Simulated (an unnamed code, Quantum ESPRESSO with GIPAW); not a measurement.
# 29Si and 7Li NMR of a model of thiosilicate glass, part 2 of 2

LAMMPS, the unnamed code and Quantum ESPRESSO with GIPAW; PBE.

So far. Step 1 (Electric field gradients): The largest coupling is 27.3 MHz, on S15 (bridging Si-S-Si).

## 3. Magnetic response

Level of this step: DFT, PBE, plane-wave PAW (pslibrary 1.0.0 recipes), scalar-relativistic, GIPAW shieldings (Quantum ESPRESSO with GIPAW).

A weak, long-wave magnetic field induces currents, and the field that they make at each nucleus is its shielding.

Contents of nmr.in:

```
&inputgipaw
  job = 'nmr'
  prefix = 'x'
  tmp_dir = './tmp/'
  restart_mode = 'from_scratch'
  verbosity = 'low'
  q_gipaw = 0.01
  spline_ps = .true.
  conv_threshold = 1.0d-12
  use_nmr_macroscopic_shape = .false.
  pawproj(1) = .true.
  pawproj(2) = .true.
  pawproj(3) = .true.
/
```

The run is started by

```console
mpirun -np 4 gipaw.x -in nmr.in > nmr.out
```

The program printed:

```text
[banner, memory and clock lines left out]
[a note of our patched build left out]

     Parallelizing q-star over 1 images

     IMPORTANT: XC functional enforced from input :
     Exchange-correlation= PBE
                           (   1   4   3   4   0   0   0)
     Any further DFT definition will be discarded
     Please, verify this is what you really want

[...]
alpha_pv=     90.2251 eV

     spline_ps is .false., expect some extrapolation errors

     q-space interpolation up to    60.00 Rydberg

     GIPAW job: nmr
     NMR macroscopic correction: no
[...]
Computing the magnetic susceptibility     isolve=0    ethr=  0.1000E-11
     Starting from scratch
     k-point #    1 of     4      pool #  1
[...]
End of magnetic susceptibility calculation

     f-sum rule (1st term):
          -147.2350          0.0044          0.0073
             0.0080       -147.1376          0.0100
             0.0082          0.0080       -147.1471

     f-sum rule (2nd term):
            -1.9778         -0.0032          0.0067
            -0.0037         -1.9771         -0.0070
             0.0066         -0.0078         -2.0061

     f-sum rule (should be  -149.1469):
          -149.2127          0.0012          0.0140
             0.0043       -149.1148          0.0030
             0.0148          0.0002       -149.1532

[... susceptibilities left out ...]
     Contributions to the NMR chemical shifts: -------------------------------

     Macroscopic shape contribution in ppm:                    0.00
             0.0000          0.0000          0.0000
             0.0000          0.0000          0.0000
             0.0000          0.0000          0.0000

     Core contribution in ppm:

     Atom  1  Si  pos: (  0.413419  0.479529  0.125599)  core sigma:         837.79
     Atom  2  Si  pos: (  0.136582  0.709146  0.377864)  core sigma:         837.79
     Atom  3  Si  pos: (  0.971702  0.324819  0.609629)  core sigma:         837.79
     Atom  4  Si  pos: (  0.411132  0.928328  0.582708)  core sigma:         837.79
     Atom  5  Si  pos: (  0.269697  0.209427  0.839787)  core sigma:         837.79
     Atom  6  Si  pos: (  0.930664  0.869614  0.140533)  core sigma:         837.79
     Atom  7  Si  pos: (  0.712993  0.182695  0.257215)  core sigma:         837.79
     Atom  8  Si  pos: (  0.855261  0.535595  0.944255)  core sigma:         837.79
     Atom  9  Li  pos: (  0.736373  0.846963  0.554757)  core sigma:           0.00
     Atom 10  Li  pos: (  0.525681  0.892838  0.926828)  core sigma:           0.00
     Atom 11  S   pos: (  0.174041  0.483697  0.482533)  core sigma:         979.79
     Atom 12  S   pos: (  0.178251  0.056040  0.108178)  core sigma:         979.79
     Atom 13  S   pos: ( -0.101209  0.764194  0.306106)  core sigma:         979.79
     Atom 14  S   pos: (  0.065000  0.177345  0.704596)  core sigma:         979.79
     Atom 15  S   pos: (  0.766845  0.013072  0.060363)  core sigma:         979.79
[...]
Atom 27  S   pos: (  1.010101  0.730171  0.898007)  core sigma:         979.79

     Bare contribution in ppm:

     Atom  1  Si  pos: (  0.413419  0.479529  0.125599)  bare sigma:         -27.98
[...]
Atom  2  Si  pos: (  0.136582  0.709146  0.377864)  bare sigma:         -28.46
[...]
Atom  3  Si  pos: (  0.971702  0.324819  0.609629)  bare sigma:         -27.19
[...]
Atom  4  Si  pos: (  0.411132  0.928328  0.582708)  bare sigma:         -28.50
[...]
Atom  5  Si  pos: (  0.269697  0.209427  0.839787)  bare sigma:         -27.82
[...]
Atom  6  Si  pos: (  0.930664  0.869614  0.140533)  bare sigma:         -29.39
[...]
Atom  7  Si  pos: (  0.712993  0.182695  0.257215)  bare sigma:         -25.63
[...]
Atom  3  Si  pos: (  0.971702  0.324819  0.609629)  Total sigma:         326.64
[...]
Si      3    anisotropy:     72.79    eta:    0.4630
[...]
Atom  4  Si  pos: (  0.411132  0.928328  0.582708)  Total sigma:         318.99
[...]
Si      4    anisotropy:    136.70    eta:    0.1936
[...]
Atom  5  Si  pos: (  0.269697  0.209427  0.839787)  Total sigma:         316.62
[...]
Si      5    anisotropy:     51.93    eta:    0.9340
[...]
Atom  6  Si  pos: (  0.930664  0.869614  0.140533)  Total sigma:         303.28
[...]
Si      6    anisotropy:     52.40    eta:    0.7021
[...]
Atom  7  Si  pos: (  0.712993  0.182695  0.257215)  Total sigma:         396.30
[...]
Si      7    anisotropy:   -185.36    eta:    0.3691
[...]
Atom  8  Si  pos: (  0.855261  0.535595  0.944255)  Total sigma:         315.98
[...]
Si      8    anisotropy:     66.84    eta:    0.8702
[...]
Atom  9  Li  pos: (  0.736373  0.846963  0.554757)  Total sigma:          80.81
[...]
Li      9    anisotropy:     10.10    eta:    0.4339
[...]
Atom 10  Li  pos: (  0.525681  0.892838  0.926828)  Total sigma:          81.32
[...]
Li     10    anisotropy:      4.75    eta:    0.3171
[...]
Atom 11  S   pos: (  0.174041  0.483697  0.482533)  Total sigma:         445.88
[...]
S      11    anisotropy:   -181.61    eta:    0.8143
[...]
Atom 12  S   pos: (  0.178251  0.056040  0.108178)  Total sigma:         394.68
[...]
S      12    anisotropy:   -119.16    eta:    0.4930
[...]
Atom 13  S   pos: ( -0.101209  0.764194  0.306106)  Total sigma:         439.68
[...]
S      13    anisotropy:   -143.17    eta:    0.4836
[...]
Atom 14  S   pos: (  0.065000  0.177345  0.704596)  Total sigma:         462.53
[...]
S      14    anisotropy:    -30.85    eta:    0.4237
[...]
Atom 15  S   pos: (  0.766845  0.013072  0.060363)  Total sigma:         265.33
[...]
S      15    anisotropy:   -406.90    eta:    0.2973
[...]
Atom 16  S   pos: (  0.300179  0.699661  0.191698)  Total sigma:         332.26
[...]
S      16    anisotropy:    209.67    eta:    0.9084
[...]
Atom 17  S   pos: (  0.511212  0.739484  0.691083)  Total sigma:         457.69
[...]
S      17    anisotropy:     68.05    eta:    0.0462
[...]
Atom 18  S   pos: (  0.842774  0.151955  0.475867)  Total sigma:         290.28
[...]
S      18    anisotropy:   -329.82    eta:    0.5131
[...]
Atom 19  S   pos: (  0.583050 -0.041439  0.346973)  Total sigma:         159.87
[...]
S      19    anisotropy:    303.36    eta:    0.1226
[...]
Atom 20  S   pos: (  0.469892  0.275218  0.256054)  Total sigma:         394.58
[...]
S      20    anisotropy:   -104.45    eta:    0.4451
[...]
Atom 21  S   pos: (  0.304359  0.452973  0.877848)  Total sigma:         372.57
[...]
S      21    anisotropy:   -136.33    eta:    0.7957
[...]
Atom 22  S   pos: (  0.167844  0.913334  0.515190)  Total sigma:         377.67
[...]
S      22    anisotropy:    130.29    eta:    0.5227
[...]
Atom 23  S   pos: (  0.655314  0.650049  1.036947)  Total sigma:         465.11
[...]
S      23    anisotropy:    169.56    eta:    0.6957
[...]
Atom 24  S   pos: (  0.786731  0.454826  0.715390)  Total sigma:         418.34
[...]
S      24    anisotropy:    -93.54    eta:    0.4216
[...]
Atom 25  S   pos: (  0.894161  0.355025  0.170551)  Total sigma:         294.35
[...]
S      25    anisotropy:   -314.20    eta:    0.4856
[...]
Atom 26  S   pos: (  0.477457  0.137595  0.717590)  Total sigma:         409.36
[...]
S      26    anisotropy:    120.68    eta:    0.7089
[...]
Atom 27  S   pos: (  1.010101  0.730171  0.898007)  Total sigma:         375.09
[...]
S      27    anisotropy:    -82.50    eta:    0.7210
[...]
```

This build of gipaw.x prints that it isn't audited and that its numbers are no references by themselves.

The f-sum rule, a check on cutoff and mesh, is missed by at most 0.066 electrons on its diagonal, or 0.002 an atom.

## 4. NMR parameters atom by atom

To read the numbers as a spectroscopist would, each atom is sorted by its first and second neighbours.

To turn shieldings into shifts, lines fitted to measured solids are used. 7Li: δ = (88.02 − σ), zero at aqueous Li+, fitted to 7 measured sites in Li2CO3, Li2O, Li2S, Li2Si2O5, Li3PO4, LiF and SrLi2SiO4, with a scatter of 0.56 ppm (standard error over the points kept). Those crystals were relaxed in atoms and cell by the unnamed code on the PAW set used for this model (soft_1). The σ that goes into the line is σ_iso plus the shape term of a spherical sample, 8.1 ppm here. Of the shifts, all of 7Li (fitted from -0.65 to 2.8 ppm) lie beyond the fitted range, where the error can exceed the scatter.

The shieldings hold no macroscopic shape term. Neighbours count within bond cut-offs, each next neighbour once, also across a shared edge; Qn counts bridges to any network cation, and angles are those at anions between two network cations; modifiers count anions within a fixed reach (Li 2.6, Na and Ca 3.0, Sr 3.2, Ba 3.4, K 3.45 Å to O), and bonds to H stay out of an anion's mean; (×n) marks like atoms. Qn is a tetrahedron with n bridging anions; a number in brackets is a coordination number. C_Q is for 7Li and 33S.

| atom | surroundings | further | mean bond (Å) | bridge angle (°) | σ_iso (ppm) | span (ppm) | δ_iso (ppm) | C_Q (MHz) | η_Q |
| --- | --- | --- | --- | --- | --- | --- | --- | --- | --- |
| Si1 | Q4 | next 4 Si | 2.152 | 118 | 316.0 | 163.3 | - | - | - |
| Si2 | Q4 | next 4 Si | 2.144 | 112 | 311.4 | 94.6 | - | - | - |
| Si3 | Q4 | next 4 Si | 2.142 | 119 | 326.6 | 84.0 | - | - | - |
| Si4 | Q3 | next 3 Si | 2.145 | 117 | 319.0 | 145.5 | - | - | - |
| Si5 | Q4 | next 4 Si | 2.145 | 115 | 316.6 | 68.1 | - | - | - |
| Si6 | Q4 | next 4 Si | 2.163 | 107 | 303.3 | 64.7 | - | - | - |
| Si7 | Si[5] | next 5 Si | 2.261 | 120 | 396.3 | 208.2 | - | - | - |
| Si8 | Q4 | next 4 Si | 2.140 | 111 | 316.0 | 86.2 | - | - | - |
| Li9 | Li[4] | - | 2.501 | - | 80.81 | 11.6 | -0.91 | 0.152 | 0.55 |
| Li10 | Li[5] | - | 2.597 | - | 81.32 | 5.2 | -1.42 | -0.119 | 0.98 |
| S11 | bridging Si-S-Si | - | 2.140 | 117 | 445.9 | 230.9 | - | 23.8 | 0.81 |
| S12 | bridging Si-S-Si | - | 2.171 | 109 | 394.7 | 138.7 | - | 24.7 | 0.86 |
| S13 | bridging Si-S-Si | near 1 Li | 2.183 | 103 | 439.7 | 166.2 | - | 25.9 | 0.66 |
| S14 | bridging Si-S-Si | - | 2.126 | 121 | 462.5 | 35.2 | - | 23.3 | 0.96 |
| S15 | bridging Si-S-Si | near 1 Li | 2.209 | 110 | 265.3 | 447.2 | - | 27.3 | 0.64 |
| S16 | bridging Si-S-Si | near 1 Li | 2.158 | 121 | 332.3 | 273.2 | - | 23.9 | 0.89 |
| S17 | non-bridging Si-S | near 2 Li | 2.051 | - | 457.7 | 69.1 | - | -17.17 | 0.19 |
| S18 | bridging Si-S-Si | near 1 Li | 2.182 | 129 | 290.3 | 386.2 | - | 23.7 | 0.95 |
| S19 | bridging Si-S-Si | near 1 Li | 2.249 | 127 | 159.9 | 315.8 | - | -19.22 | 0.91 |
| S20 | bridging Si-S-Si | - | 2.179 | 120 | 394.6 | 120.0 | - | -23.7 | 0.91 |
| S21 | bridging Si-S-Si | - | 2.139 | 114 | 372.6 | 172.5 | - | 23.8 | 0.83 |
| S22 | bridging Si-S-Si | - | 2.144 | 109 | 377.7 | 153.0 | - | 22.0 | 0.87 |
| S23 | bridging Si-S-Si | near 1 Li | 2.131 | 115 | 465.1 | 208.9 | - | 22.9 | 0.68 |
| S24 | bridging Si-S-Si | - | 2.148 | 110 | 418.3 | 106.7 | - | 23.6 | 0.73 |
| S25 | bridging Si-S-Si | - | 2.187 | 115 | 294.3 | 365.1 | - | 25.5 | 0.75 |
| S26 | bridging Si-S-Si | near 1 Li | 2.184 | 116 | 409.4 | 149.2 | - | -20.7 | 1.00 |
| S27 | bridging Si-S-Si | - | 2.160 | 106 | 375.1 | 102.3 | - | 24.0 | 0.82 |

Gathered by surroundings (P_Q = |C_Q| (1 + η²/3)^½):

| nucleus | surroundings | atoms | scale | mean (ppm) | range (ppm) | mean P_Q (MHz) |
| --- | --- | --- | --- | --- | --- | --- |
| 29Si | Q4 | 6 | σ_iso | 315.0 | 303.3 to 326.6 | - |
| 29Si | Q3 | 1 | σ_iso | 319.0 | - | - |
| 29Si | Si[5] | 1 | σ_iso | 396.3 | - | - |
| 7Li | Li[4] | 1 | δ_iso | -0.91 | - | 0.160 |
| 7Li | Li[5] | 1 | δ_iso | -1.42 | - | 0.136 |
| 33S | bridging Si-S-Si | 16 | σ_iso | 368.6 | 159.9 to 465.1 | 26.18 |
| 33S | non-bridging Si-S | 1 | σ_iso | 457.7 | - | 17.28 |

Simulated spectrum: 7Li fast MAS, 16.4 T (271.4 MHz), central transition to second order, lines broadened by 0.8 ppm; rigid lattice, with dipolar and J couplings and satellite transitions left out.

δ (ppm), intensity and a bar:
```
     2.31       0.00 
     2.11       0.00 
     1.91       0.01 
     1.71       0.01 
     1.51       0.01 
     1.31       0.01 
     1.11       0.01 
     0.92       0.01 
     0.72       0.01 
     0.52       0.02 
     0.32       0.02 #
     0.12       0.03 #
    -0.08       0.07 ##
    -0.28       0.15 ####
    -0.48       0.33 ##########
    -0.68       0.60 ##################
    -0.88       0.86 ##########################
    -1.08       0.99 ##############################
    -1.18       1.00 ##############################
    -1.28       0.98 ##############################
    -1.48       0.84 #########################
    -1.68       0.58 #################
    -1.88       0.31 #########
    -2.08       0.14 ####
    -2.28       0.06 ##
    -2.48       0.03 #
    -2.68       0.02 #
    -2.87       0.02 
    -3.07       0.01 
    -3.27       0.01 
    -3.47       0.01 
    -3.67       0.01 
    -3.87       0.01 
    -4.07       0.01 
    -4.27       0.01 
    -4.47       0.00 
    -4.65       0.00
```

Well-separated maxima, weaker and overlapping ones left out (ppm: height): -1.18: 1.00.

## 5. What came out

```json
{"non-bridging anions per network cation": "0.12", "29Si in Q4": "6 atoms, mean σ_iso 315.0 ppm", "29Si in Q3": "1 atom, mean σ_iso 319.0 ppm", "29Si, Si with 5 neighbours": "1 atom, mean σ_iso 396.3 ppm", "7Li, Li with 4 neighbours": "1 atom, mean δ_iso -0.91 ppm, mean P_Q 0.16 MHz", "7Li, Li with 5 neighbours": "1 atom, mean δ_iso -1.42 ppm, mean P_Q 0.14 MHz", "33S, bridging Si-S-Si": "16 atoms, mean σ_iso 368.6 ppm, mean P_Q 26.18 MHz", "33S, non-bridging Si-S": "1 atom, mean σ_iso 457.7 ppm, mean P_Q 17.28 MHz"}
```

The 27 atoms fall into 7 classes of surroundings; 29Si covers σ_iso 303.3 to 396.3 ppm over Q4, Q3 and Si[5]. The mean 29Si shift (read from the shieldings) doesn't fall clearly at every step from Q3 to Q4 here (+4.0 ppm per bridge), as the usual order would have it; the classes hold few atoms. Over the 6 sites of class Q4, σ_iso rises with the mean bridging angle, by 1.6 ppm for each degree (correlation +0.89; few points, so a rough guide). Over the 16 sites of class bridging Si-S-Si, σ_iso falls with the mean bond length, by 21 ppm for each 0.01 Å (correlation -0.82). Not shown: 2 further runs without a result: gipaw.x (xc lda) stopped with an error; gipaw.x (xc lda) reached its time limit. A cell this small, quenched at 20 K/ps, samples local units but gives no reliable shares of them. Strain and the lack of motion tend to raise the couplings of tetrahedral and modifier sites above measured ones. The network was inherited from an oxide model and only relaxed after the swap, so homopolar bonds and edge-sharing tetrahedra are likely too rare. The k mesh (2×2×2, shifted) is coarse and was not converged for this cell.

[Banner, clock, file and message-heading lines were taken out of the pw.x and gipaw.x logs.]

[Logs are printed without paths, hosts, clocks, repeated set-up lines and the standing remarks that a program may print on its own settings, such as how far it seeks lower states.]

[Hosts, paths, dates, database ids (printed as entryN), source tags and the programs' standing remarks are cut or masked in the printed files.]

[Where a shifted k mesh is named, it is that of the shielding runs; field gradients and relaxations by the unnamed code can have run on the unshifted mesh.]

[This study's Quantum ESPRESSO runs used a patched development version (8.0dev).]
